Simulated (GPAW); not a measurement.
**A GW run on Te2W (bilayer of trigonal-prismatic sheets, stacked parallel) in GPAW, with inputs changed**

Aim: change inputs of a GW run on Te2W (bilayer of trigonal-prismatic sheets, stacked parallel) and see what moves.

Program: GPAW 26.7.0. Level of theory: LDA and many-body steps on it, plane waves. Results are calculated unless marked as measured.

### Step 1. Starting point

The cell holds 6 atoms: 2 W and 4 Te. Cell: a = 3.466 Å, b = 3.466 Å, c = 21.500 Å, α = 90.0°, β = 90.0°, γ = 120.0°. It derives from Te2W. Vacuum lies along c.

As a file:

```xyz
6
Lattice="3.4660 0.0000 0.0000 -1.7330 3.0016 0.0000 0.0000 0.0000 21.5000" Properties=species:S:1:pos:R:3
W     0.0000    2.0011    7.2909
Te    1.7330    1.0005    9.0903
Te    1.7330    1.0005    5.4951
W     3.4660    0.0000   14.2080
Te    0.0000    2.0011   16.0049
Te    0.0000    2.0011   12.4108
```

The structure was relaxed with LDA. The runs that relaxed it are not among those shown. Spin-orbit coupling is left out unless a step names it.

### Step 2. Base

This step: GPAW 26.7.0; G0W0 on LDA, plane waves, PAW.

G0W0 replaces the xc potential by the self-energy, built once from these orbitals. Only a window of levels is corrected, while the sums run over the empty bands that the input names.

File run.py:

```python
import json
import numpy as np
from gpaw.mpi import world
from gpaw.response.g0w0 import G0W0

gw = G0W0('full.gpw',
    filename='gw',
    kpts=[0, 6],
    bands=(24, 28),
    ecut=24,
    nbands=59,
    truncation='2D',
    integrate_gamma='sphere',
    q0_correction=True,
    frequencies={'type': 'nonlinear', 'domega0': 0.15, 'omega2': 15.0},
    eta=0.1,
    nblocksmax=True)
gw.calculate()
res = {mode: {k: v for k, v in r.items() if k != 'sigma_eskwn'}
       for mode, r in gw.all_results.items()}

if world.rank == 0:
    with open('result.json', 'w') as f:
        json.dump(res, f, default=lambda x: x.tolist())
```

Launch:

```bash
$ mpirun -n 8 gpaw python run.py
```

Numbers of over 12 decimals in the logs are rounded to 6 here.

What it wrote:

```text
Using integrator: PointIntegrator
NonLinearFrequencyDescriptor(from 0.000 to 89.723 eV, 173 points)
Nonperiodic BCs:  [False False  True]
Using integrator: PointIntegrator
NonLinearFrequencyDescriptor(from 0.000 to 89.723 eV, 173 points)
Nonperiodic BCs:  [False False  True]
Applying analytical 2D correction to W:
    Evaluating Gamma point contribution to W on a 27x27x1 grid
  ___  _ _ _
 |   || | | |
 | | || | | |
 |__ ||_____|
 |___|

BZ k-points: Symmetries present (total): 6

  [... matrices ...]
81 k-points: 9 x 9 x 1 Monkhorst-Pack grid
12 k-points in the irreducible part of the Brillouin zone
       k-points in crystal coordinates                weights
   0:     0.00000000    0.00000000    0.00000000          1/81
   1:     0.11111111    0.00000000    0.00000000          6/81
   2:     0.22222222   -0.11111111    0.00000000          6/81
   3:     0.22222222    0.00000000    0.00000000          6/81
   4:     0.33333333   -0.11111111    0.00000000         12/81
   5:     0.33333333    0.00000000    0.00000000          6/81
   6:     0.33333333    0.33333333    0.00000000          2/81
   7:     0.44444444   -0.22222222    0.00000000          6/81
   8:     0.44444444   -0.11111111    0.00000000         12/81
   9:     0.44444444    0.00000000    0.00000000          6/81
          ...
  11:     0.44444444    0.44444444    0.00000000          6/81

Distributing spins, k-points and bands (1 x 2 x 4) over 1 process
Number of blocks: 8

Quasi particle states:
k-points (IBZ indices): [0, 6]
Band range: (24, 28)
  [... matrices ...]
Computational parameters:
Plane wave cut-off: 24 eV
Number of bands: 59
Coulomb cutoff: 2D
Broadening: 0.1 eV

fxc modes: GW
Kernel: RPA
Using full-frequency real axis integration
Summing all q:

Calculating screened Coulomb potential
2D Coulomb truncation
NonLinearFrequencyDescriptor(from 0.000 to 89.723 eV, 173 points)
Removing empty qpoint cache files...

Calculating chi0 body with:
    Ground state adapter containing:
    Number of spins: 1
    Number of kpoints: 81
    Number of irreducible kpoints: 12
    Number of completely occupied states: 26
    Number of partially occupied states: 26
    Occupied states memory: 13.88232421875 M / cpu

    Linear response parametrization:
    q_c: [0.0, 0.0, 0.0]
    Number of frequency points: 173
    Planewave cutoff: 24.0
    Number of bands: 59
    Number of planewaves: 71
    Broadening (eta): 0.1
    comm.size: 8
    kncomm.size: 1
    blockcomm.size: 8

    Memory estimate of potentially large arrays:
        chi0_wGG: 1.663385 M / cpu
Integrating chi0 body.

Symmetries of q_c:
    Direct symmetries (Uq -> q): 6
    Indirect symmetries (TUq -> q): 6
In total 12 allowed symmetries.

  [... matrices ...]
12 groups of equivalent kpoints. 85.185185% reduction.

Integral kind: spectral function
Integrating chi0 head and wings.

Symmetries of q_c:
    Direct symmetries (Uq -> q): 6
    Indirect symmetries (TUq -> q): 6
In total 12 allowed symmetries.

  [... matrices ...]
12 groups of equivalent kpoints. 85.185185% reduction.

Integral kind: spectral function wings

Calculating chi0 body with:
    Ground state adapter containing:
    Number of spins: 1
    Number of kpoints: 81
    Number of irreducible kpoints: 12
    Number of completely occupied states: 26
    Number of partially occupied states: 26
    Occupied states memory: 13.88232421875 M / cpu

[... the further q-points ...]

Results:
f:      Occupation numbers
eps:     KS-eigenvalues [eV]
vxc:     KS vxc [eV]
exx:     Exact exchange [eV]
sigma:   Self-energies [eV]
dsigma:  Self-energy derivatives
Z:       Renormalization factors
qp:      QP-energies [eV]

k-point 0 (0): (0.000, 0.000, 0.000)                GW
band       f     eps     vxc     exx   sigma  dsigma       Z      qp
                                                                   GW
  24   1.000   2.935 -16.547 -17.406   2.048  -0.354   0.739   3.814
  25   1.000   3.761 -17.871 -18.209   1.787  -0.321   0.757   4.858
  26   0.000   7.019 -17.206 -12.676  -2.149  -0.323   0.756   8.818
  27   0.000   7.019 -17.206 -12.676  -2.147  -0.323   0.756   8.820

k-point 1 (6): (0.333, 0.333, 0.000)                GW
band       f     eps     vxc     exx   sigma  dsigma       Z      qp
                                                                   GW
  24   1.000   3.690 -17.488 -17.447   1.422  -0.337   0.748   4.784
  25   1.000   3.780 -17.657 -17.582   1.412  -0.337   0.748   4.893
  26   0.000   4.953 -19.330 -15.018  -2.001  -0.349   0.741   6.666
  27   0.000   5.012 -19.337 -15.051  -1.975  -0.350   0.741   6.724
```

It took 4 min on 8 MPI ranks of Arm Neoverse V1, shared host; peak memory 4.1 GiB.

Numbers from this step:

| Item | Value |
| --- | --- |
| G0W0 gap on the points computed | 1.773 eV |
| least direct G0W0 gap on the computed points | 1.773 eV |
| Z at the valence top | 0.7482 |
| Z at the conduction bottom | 0.7411 |
| starting gap on the mesh | 1.174 eV |
| k of the valence top | 0.3333, 0.3333, 0 |
| k of the conduction bottom | 0.3333, 0.3333, 0 |

The gap on the mesh goes from 1.17 eV to 1.77 eV, a correction of +0.60 eV.

### Step 3. Point off the mesh

run.py: that of step 2 with these lines changed.

```diff
@@ -7,6 +7,6 @@
     filename='gw',
-    kpts=[0, 6],
+    kpts=[[0.137, 0.291, 0]],
     bands=(24, 28),
-    ecut=24,
-    nbands=59,
+    ecut=32,
+    nbands=91,
     truncation='2D',
```

Launch:

```bash
$ mpirun -n 8 gpaw python run.py
```

What it wrote:

```text

--- the script ended with ---
ValueError: Could not find k-point: [0.137, 0.291, 0]
```

Wall time 16 s (8 MPI ranks); peak memory 1.5 GiB.

The run stopped with an error after 16 s.

The program's words: ValueError: Could not find k-point: [0.137, 0.291, 0]

The fault put into this input: point off the mesh.

### Step 4. Side by side

Times are wall times on 8 MPI ranks of Arm Neoverse V1, shared host, good to a factor of about two.

```csv
run,mesh,bands,screening cutoff (eV),DFT gap (eV),gap on the mesh (eV),direct (eV),time
base,9×9×1,59,24,1.174,1.773,1.773,4 min
```

### Step 5. Outcome

```json
{"base": "1.773 eV", "known limits": "not at the basis limit; no spin-orbit coupling"}
```

Bands and cutoff are finite, so the gap is not at the basis limit. The miss can reach some tenths of an eV and take either sign; the mesh is an error of its own. These stock PAW sets were not made for GW; the filled d or f shell of Te and W lies in the frozen core, which bears on start and correction. In the G0W0 run levels were corrected at 2 k points alone, so a gap called «on the mesh» is the least over those, and an edge elsewhere would be missed. A denser mesh or path gives a starting gap of 1.12 eV: the GW mesh misses a band edge, so its gaps are not the fundamental one. Mesh or cutoff lie under what a gap needs, so these runs test behaviour and cost; their gaps are not to be quoted. The many-body steps are scalar-relativistic: spin-orbit coupling is not in them.

[Paths, hosts, dates, memory and timing lines, banners, echoed tables and standing remarks are left out of the program output.]

[Logs are printed without paths, hosts, clocks, repeated set-up lines and the standing remarks that a program may print on its own settings, such as how far it seeks lower states.]

[Runs of the session that timed out or met a known fault of the program may be left out.]

[Hosts, paths, dates, database ids (printed as entryN), source tags and the programs' standing remarks are cut or masked in the printed files.]
